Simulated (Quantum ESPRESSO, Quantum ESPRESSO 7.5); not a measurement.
**1T-HfS2, 1 layer, rectangular cell, stepped through strain along the second axis**

Aim: how the results for 1T-HfS2, 1 layer, rectangular cell change with strain along the second axis.

Program: Quantum ESPRESSO 7.5. Level of theory: plane-wave DFT, PBE, GBRV ultrasoft pseudopotentials. Results are calculated unless marked as measured.

### Step 1. The starting structure

The cell holds 6 atoms: 4 S and 2 Hf. Its edges and angles: a = 3.640 Å, b = 6.305 Å, c = 18.212 Å, α = 90.0°, β = 90.0°, γ = 90.0°. It derives from HfS2. Vacuum lies along c.

Coordinates:

```cif
data_structure
_symmetry_space_group_name_H-M 'P 1'
_symmetry_Int_Tables_number 1
_cell_length_a 3.6400
_cell_length_b 6.3047
_cell_length_c 18.2122
_cell_angle_alpha 90.000
_cell_angle_beta 90.000
_cell_angle_gamma 90.000
_cell_volume 417.95
loop_
_atom_site_label
_atom_site_type_symbol
_atom_site_fract_x
_atom_site_fract_y
_atom_site_fract_z
_atom_site_occupancy
S1 S 0.50000 0.16667 0.41181 1
S2 S 0.00000 0.66667 0.41181 1
Hf3 Hf 0.00000 0.00000 0.50000 1
Hf4 Hf 0.50000 0.50000 0.50000 1
S5 S 0.00000 0.33333 0.58819 1
S6 S 0.50000 0.83333 0.58819 1
```

Set-up: Cell and atoms are first relaxed; each strained cell is then held, the other axis too, and the atoms relax in it. A periodic run with 15 Å of vacuum in the starting cell gives the vacuum levels, and bands follow along a path.

Members -2, -1, 0, 1 and 2 took the same steps and show in the table alone.

### Step 2. Variable-cell relaxation of the reference

What the set-up leaves free in this member is relaxed.

The input, ref.relax.in:

```
&control
  prefix = 'ref.relax'
  outdir = './out'
  pseudo_dir = './pseudo'
  nstep = 80
  forc_conv_thr = 0.0004
  calculation = 'vc-relax'
  etot_conv_thr = 1e-06
/
&system
  ibrav = 0
  nat = 6
  ntyp = 2
  ecutwfc = 50
  ecutrho = 250
  occupations = 'smearing'
  smearing = 'fd'
  degauss = 0.004
/
&electrons
  conv_thr = 1e-09
  mixing_beta = 0.4
  electron_maxstep = 120
  mixing_mode = 'plain'
/
&ions
/
&cell
  cell_dofree = '2Dxy'
  press_conv_thr = 0.3
/
ATOMIC_SPECIES
  S   32.0600  s_pbe_v1.4.uspp.F.UPF
  Hf  178.4900  hf_pbe_v1.uspp.F.UPF
CELL_PARAMETERS angstrom
  3.64000000000000 0.00000000000000 0.00000000000000
  0.00000000000000 6.30466493955071 0.00000000000000
  0.00000000000000 0.00000000000000 18.21215919074174
ATOMIC_POSITIONS crystal
  S   0.500000000000 0.166666666600 0.411812785154
  S   0.000000000000 0.666666666600 0.411812785154
  Hf  0.000000000000 0.000000000000 0.500000000000
  Hf  0.500000000000 0.500000000000 0.500000000000
  S   0.000000000000 0.333333333300 0.588187214846
  S   0.500000000000 0.833333333300 0.588187214846
K_POINTS automatic
  8 4 1 0 0 0
```

The run is started by

```
> OMP_NUM_THREADS=1 mpirun -n 4 pw.x -nk 2 -in ref.relax.in > ref.relax.out
```

The log of the run:

```text
Program PWSCF v.7.5 starts
[citation notice left out]

     Parallel version (MPI & OpenMP), running on       4 processor cores
     Number of MPI processes:                 4
     Threads/MPI process:                     1

     MPI processes distributed on     1 nodes
[...]
Current dimensions of program PWSCF are:
     Max number of different atomic species (ntypx) = 10
     Max number of k-points (npk) =  40000
     Max angular momentum in pseudopotentials (lmaxx) =  4
     Found identity + (  0.5000 -0.5000  0.0000) symmetry
     This is a supercell, fractional translations are disabled
     Message from routine setup:
     using ibrav=0 with symmetry is DISCOURAGED, use correct ibrav instead

     K-points division:     npool     =       2
     R & G space division:  proc/nbgrp/npool/nimage =       2
     Subspace diagonalization in iterative solution of the eigenvalue problem:
     a serial algorithm will be used

     Parallelization info
     --------------------
     sticks:   dense  smooth     PW     G-vecs:    dense   smooth      PW
     Min         814     647    186                94122    67337   10436
     Max         815     648    187                94135    67352   10451
     Sum        1629    1295    373               188257   134689   20887

     Using Slab Decomposition

     bravais-lattice index     =            0
     lattice parameter (alat)  =       6.8786  a.u.
     unit-cell volume          =    2820.4697 (a.u.)^3
     number of atoms/cell      =            6
     number of atomic types    =            2
     number of electrons       =        48.00
     number of Kohn-Sham states=           29
     kinetic-energy cutoff     =      50.0000  Ry
     charge density cutoff     =     250.0000  Ry
     scf convergence threshold =      1.0E-09
     mixing beta               =       0.4000
     number of iterations used =            8  plain     mixing
     energy convergence thresh.=      1.0E-06
     force convergence thresh. =      4.0E-04
     press convergence thresh. =      3.0E-01
     Exchange-correlation= SLA  PW   PBE  PBE
                           (   1   4   3   4   0   0   0)
     nstep                     =           80

     celldm(1)=   6.878603  celldm(2)=   0.000000  celldm(3)=   0.000000
     celldm(4)=   0.000000  celldm(5)=   0.000000  celldm(6)=   0.000000

     crystal axes: (cart. coord. in units of alat)
               a(1) = (   1.000000   0.000000   0.000000 )
               a(2) = (   0.000000   1.732051   0.000000 )
               a(3) = (   0.000000   0.000000   5.003340 )

     reciprocal axes: (cart. coord. in units 2 pi/alat)
               b(1) = (  1.000000  0.000000  0.000000 )
               b(2) = (  0.000000  0.577350  0.000000 )
               b(3) = (  0.000000  0.000000  0.199866 )

     PseudoPot. # 1 for S  read from file:
     ./pseudo/s_pbe_v1.4.uspp.F.UPF
     Pseudo is Ultrasoft + core correction, Zval =  6.0
     Generated by new atomic code, or converted to UPF format
     Using radial grid of  907 points,  6 beta functions with:
                l(1) =   0
                l(2) =   0
                l(3) =   1
                l(4) =   1
                l(5) =   2
                l(6) =   2
     Q(r) pseudized with  8 coefficients,  rinner =    1.300   1.300   1.300
                                                       1.300   1.300

     PseudoPot. # 2 for Hf read from file:
     ./pseudo/hf_pbe_v1.uspp.F.UPF
     Pseudo is Ultrasoft + core correction, Zval = 12.0
     Generated by new atomic code, or converted to UPF format
     Using radial grid of  921 points,  8 beta functions with:
                l(1) =   0
                l(2) =   0
                l(3) =   0
                l(4) =   1
                l(5) =   1
                l(6) =   2
                l(7) =   2
                l(8) =   3
     Q(r) pseudized with  6 coefficients,  rinner =    1.200   1.200   1.200
                                                       1.200   1.200   1.200
                                                       1.200

     atomic species   valence    mass     pseudopotential
     S                 6.00    32.06000     S ( 1.00)
     Hf               12.00   178.49000     Hf( 1.00)

      4 Sym. Ops., with inversion, found

   Cartesian axes

     site n.     atom                  positions (alat units)
         1        S      tau(   1) = (   0.5000000   0.2886751   2.0604396  )
         2        S      tau(   2) = (   0.0000000   1.1547005   2.0604396  )
         3        Hf     tau(   3) = (   0.0000000   0.0000000   2.5016702  )
         4        Hf     tau(   4) = (   0.5000000   0.8660254   2.5016702  )
         5        S      tau(   5) = (   0.0000000   0.5773503   2.9429009  )
         6        S      tau(   6) = (   0.5000000   1.4433757   2.9429009  )

     number of k points=    15  Fermi-Dirac smearing, width (Ry)=  0.0040
                       cart. coord. in units 2pi/alat
        k(    1) = (   0.0000000   0.0000000   0.0000000), wk =   0.0625000
        k(    2) = (   0.0000000   0.1443376   0.0000000), wk =   0.1250000
        k(    3) = (   0.0000000  -0.2886751   0.0000000), wk =   0.0625000
        k(    4) = (   0.1250000   0.0000000   0.0000000), wk =   0.1250000
        k(    5) = (   0.1250000   0.1443376   0.0000000), wk =   0.2500000
        k(    6) = (   0.1250000  -0.2886751   0.0000000), wk =   0.1250000
        k(    7) = (   0.2500000   0.0000000   0.0000000), wk =   0.1250000
        k(    8) = (   0.2500000   0.1443376   0.0000000), wk =   0.2500000
        k(    9) = (   0.2500000  -0.2886751   0.0000000), wk =   0.1250000
        k(   10) = (   0.3750000   0.0000000   0.0000000), wk =   0.1250000
[...]
k(   15) = (  -0.5000000  -0.2886751   0.0000000), wk =   0.0625000

     Dense  grid:   188257 G-vectors     FFT dimensions: (  36,  60, 180)

     Smooth grid:   134689 G-vectors     FFT dimensions: (  32,  54, 160)

     Estimated max dynamical RAM per process >     408.03 MB

     Estimated total dynamical RAM >       1.55 GB

     Check: negative core charge=   -0.000006

     Initial potential from superposition of free atoms

     starting charge      43.9998, renormalised to      48.0000

     negative rho (up, down):  2.251E-01 0.000E+00
     Starting wfcs are   42 randomized atomic wfcs

     total cpu time spent up to now is        3.2 secs

     per-process dynamical memory:   120.5 Mb

     Self-consistent Calculation

     iteration #  1     ecut=    50.00 Ry     beta= 0.40
     Davidson diagonalization with overlap
[...]
Energy error            =      1.7E-02 Ry
     Gradient error          =      5.1E-02 Ry/Bohr
     Cell gradient error     =      1.1E+01 kbar

     number of scf cycles    =   2
     number of bfgs steps    =   1

     enthalpy           old  =    -414.9824484461 Ry
     enthalpy           new  =    -414.9994719861 Ry

     CASE: enthalpy          _new < enthalpy          _old

     new trust radius        =       0.0728404611 bohr
     new conv_thr            =       0.0000000010 Ry

     new unit-cell volume =   2789.57880 a.u.^3 (   413.37293 Ang^3 )
     density =      1.94915 g/cm^3

CELL_PARAMETERS (angstrom)
   3.620159764   0.000000000   0.000000000
   0.000000000   6.269788016   0.000000000
   0.000000000   0.000000000  18.212159191

ATOMIC_POSITIONS (crystal)
S                0.5000000000        0.1666662164        0.4158533213
S                0.0000000000        0.6666662306        0.4158533130
Hf               0.0000000000        0.0000000000        0.5000000000
Hf               0.5000000000        0.5000000000        0.5000000000
S                0.0000000000        0.3333337693        0.5841466870
S                0.5000000000        0.8333337835        0.5841466787

[...]
NEW-OLD atomic charge density approx. for the potential
     New effective cutoffs (rho, wfc):  252.71   50.54

     Check: negative core charge=   -0.000005

     negative rho (up, down):  2.226E-01 0.000E+00

     total cpu time spent up to now is      173.9 secs

     per-process dynamical memory:   140.4 Mb

     Self-consistent Calculation

     iteration #  1     ecut=    50.00 Ry     beta= 0.40
     Davidson diagonalization with overlap
     ethr =  1.00E-06,  avg # of iterations =  9.4

     negative rho (up, down):  2.225E-01 0.000E+00

     total cpu time spent up to now is      185.5 secs

     total energy              =    -415.01166294 Ry
     estimated scf accuracy    <       0.00280329 Ry

[...]
iteration # 14     ecut=    50.00 Ry     beta= 0.40
[...]
negative rho (up, down):  2.225E-01 0.000E+00

[...]
End of self-consistent calculation

[...]
the Fermi energy is    -1.3947 ev

!    total energy              =    -415.01265588 Ry
     estimated scf accuracy    <          1.1E-10 Ry
     smearing contrib. (-TS)   =      -0.00000113 Ry
     internal energy E=F+TS    =    -415.01265476 Ry

     The total energy is F=E-TS. E is the sum of the following terms:
     one-electron contribution =   -1265.26951121 Ry
     hartree contribution      =     632.11245951 Ry
     xc contribution           =    -185.10867914 Ry
     ewald contribution        =     403.25307608 Ry

     convergence has been achieved in  14 iterations

     negative rho (up, down):  2.225E-01 0.000E+00

     Forces acting on atoms (cartesian axes, Ry/au):

     atom    1 type  1   force =    -0.00000000   -0.00000554    0.03335759
     atom    2 type  1   force =     0.00000000   -0.00000561    0.03335755
     atom    3 type  2   force =     0.00000000    0.00000000    0.00000000
     atom    4 type  2   force =     0.00000000    0.00000000    0.00000000
     atom    5 type  1   force =     0.00000000    0.00000561   -0.03335755
     atom    6 type  1   force =     0.00000000    0.00000554   -0.03335759

     Total force =     0.066715     Total SCF correction =     0.000011

     Computing stress (Cartesian axis) and pressure

     negative rho (up, down):  2.225E-01 0.000E+00
          total   stress  (Ry/bohr**3)                   (kbar)     P=      -10.04
  -0.00003410   0.00000000   0.00000000           -5.02        0.00        0.00
   0.00000000  -0.00003521   0.00000005            0.00       -5.18        0.01
   0.00000000   0.00000005  -0.00013547            0.00        0.01      -19.93

     Energy error            =      1.3E-02 Ry
     Gradient error          =      3.3E-02 Ry/Bohr
     Cell gradient error     =      5.2E+00 kbar

     number of scf cycles    =   3
     number of bfgs steps    =   2

     enthalpy           old  =    -414.9994719861 Ry
     enthalpy           new  =    -415.0126558818 Ry

     CASE: enthalpy          _new < enthalpy          _old

     new trust radius        =       0.1092606917 bohr
     new conv_thr            =       0.0000000008 Ry

     new unit-cell volume =   2771.64050 a.u.^3 (   410.71475 Ang^3 )
     density =      1.96177 g/cm^3

CELL_PARAMETERS (angstrom)
   3.608654336   0.000000000   0.000000000
   0.000000000   6.249331697   0.000000000
   0.000000000   0.000000000  18.212159191

ATOMIC_POSITIONS (crystal)
S                0.5000000000        0.1666650327        0.4190280282
S                0.0000000000        0.6666650397        0.4190280159
Hf               0.0000000000        0.0000000000        0.5000000000
Hf               0.5000000000        0.5000000000        0.5000000000
S                0.0000000000        0.3333349602        0.5809719841
S                0.5000000000        0.8333349672        0.5809719718

[...]
NEW-OLD atomic charge density approx. for the potential
     New effective cutoffs (rho, wfc):  254.35   50.87

     Check: negative core charge=   -0.000005

     negative rho (up, down):  2.227E-01 0.000E+00

     total cpu time spent up to now is      261.9 secs

     per-process dynamical memory:   140.4 Mb

[...]
!    total energy              =    -415.02117945 Ry
[...]
Total force =     0.010294     Total SCF correction =     0.000032
[...]
number of bfgs steps    =   3
[...]
new trust radius        =       0.0165687625 bohr
[...]
!    total energy              =    -415.02152972 Ry
[...]
Total force =     0.003007     Total SCF correction =     0.000006
[...]
number of bfgs steps    =   4
[...]
new trust radius        =       0.0182256388 bohr
[...]
!    total energy              =    -415.02192578 Ry
[...]
Total force =     0.001558     Total SCF correction =     0.000004
[...]
number of bfgs steps    =   5
[...]
new trust radius        =       0.0273378884 bohr
[...]
!    total energy              =    -415.02236140 Ry
[...]
Total force =     0.003936     Total SCF correction =     0.000008
[...]
number of bfgs steps    =   6
[...]
new trust radius        =       0.0410057830 bohr
[...]
!    total energy              =    -415.02279755 Ry
[...]
Total force =     0.004284     Total SCF correction =     0.000009
[...]
number of bfgs steps    =   7
[...]
new trust radius        =       0.0397978702 bohr
[...]
!    total energy              =    -415.02297258 Ry
[...]
Total force =     0.002050     Total SCF correction =     0.000002
[...]
number of bfgs steps    =   8
[...]
new trust radius        =       0.0022319023 bohr
[...]
Self-consistent Calculation

     iteration #  1     ecut=    50.00 Ry     beta= 0.40
     Davidson diagonalization with overlap
     ethr =  1.00E-06,  avg # of iterations =  2.0

     Threshold (ethr) on eigenvalues was too large:
     Diagonalizing with lowered threshold

     Davidson diagonalization with overlap
     ethr =  1.28E-09,  avg # of iterations =  5.6

     negative rho (up, down):  2.214E-01 0.000E+00

     total cpu time spent up to now is      685.1 secs

     total energy              =    -415.02297907 Ry
     estimated scf accuracy    <       0.00000306 Ry

     iteration #  2     ecut=    50.00 Ry     beta= 0.
[key lines of the parts left out:]
the Fermi energy is    -1.4431 ev
convergence has been achieved in  11 iterations
```

Run time: 16 min. Hardware: 4 MPI ranks of Arm Neoverse V1, shared host; peak memory 1.7 GiB.

The steps of the relaxation:

| step | energy less that of the first step (eV) | largest force (eV/Å) | volume (Å³) |
| --- | --- | --- | --- |
| 1 | 0.0000 | 1.7025 | 417.95 |
| 2 | -0.2316 | 1.3127 | 415.64 |
| 3 | -0.4110 | 0.8577 | 413.37 |
| 4 | -0.5270 | 0.1323 | 410.71 |
| 5 | -0.5317 | 0.0387 | 411.23 |
| 6 | -0.5371 | 0.0200 | 412.64 |
| 7 | -0.5430 | 0.0506 | 414.75 |
| 8 | -0.5490 | 0.0551 | 417.95 |
| 9 | -0.5514 | 0.0264 | 421.06 |
| 10 | -0.5515 | 0.0099 | 421.24 |
| 11 | -0.5515 | 0.0003 | 421.18 |
| 12 | -0.5515 | 0.0000 | 421.16 |
| 13 | -0.5508 | 0.0008 | 421.16 |

| cell as run | before | after | change |
| --- | --- | --- | --- |
| a (Å) | 3.640 | 3.655 | +0.4 % |
| b (Å) | 6.305 | 6.328 | +0.4 % |

The atoms that moved most (Å, along periodic axes as changes of fractional coordinates times the final cell, across vacuum about the mean position):

| atom | dx | dy | dz | length |
| --- | --- | --- | --- | --- |
| S5 | 0.000 | 0.000 | -0.163 | 0.163 |
| S2 | 0.000 | 0.000 | 0.163 | 0.163 |
| S6 | 0.000 | 0.000 | -0.163 | 0.163 |
| S1 | 0.000 | 0.000 | 0.163 | 0.163 |

Final coordinates:

```xyz
6
Lattice="3.6547 0.0000 0.0000 0.0000 6.3276 0.0000 0.0000 0.0000 18.2122" Properties=species:S:1:pos:R:3
S     1.8274    1.0544    7.6631
S     0.0000    4.2182    7.6631
Hf    0.0000    0.0000    9.1061
Hf    1.8274    3.1638    9.1061
S     0.0000    2.1093   10.5491
S     1.8274    5.2731   10.5491
```

 The last row is no step: it is a fresh SCF in the final cell with a new plane-wave basis, +1 meV from the row before.

This step gave:

| Quantity | Value |
| --- | --- |
| free energy | -5646.6747 eV |
| Fermi energy | -1.446 eV |

[end of part 1 of 7]

[Logs are printed without paths, hosts, clocks, repeated set-up lines and the standing remarks that a program may print on its own settings, such as how far it seeks lower states.]

[Hosts, paths, dates, database ids (printed as entryN), source tags and the programs' standing remarks are cut or masked in the printed files.]

[Maps of the electrostatic potential energy from the unnamed code leave out the sawtooth potential of an applied field or a dipole correction, so their vacuum need not be flat; planar profiles and work functions include it.]
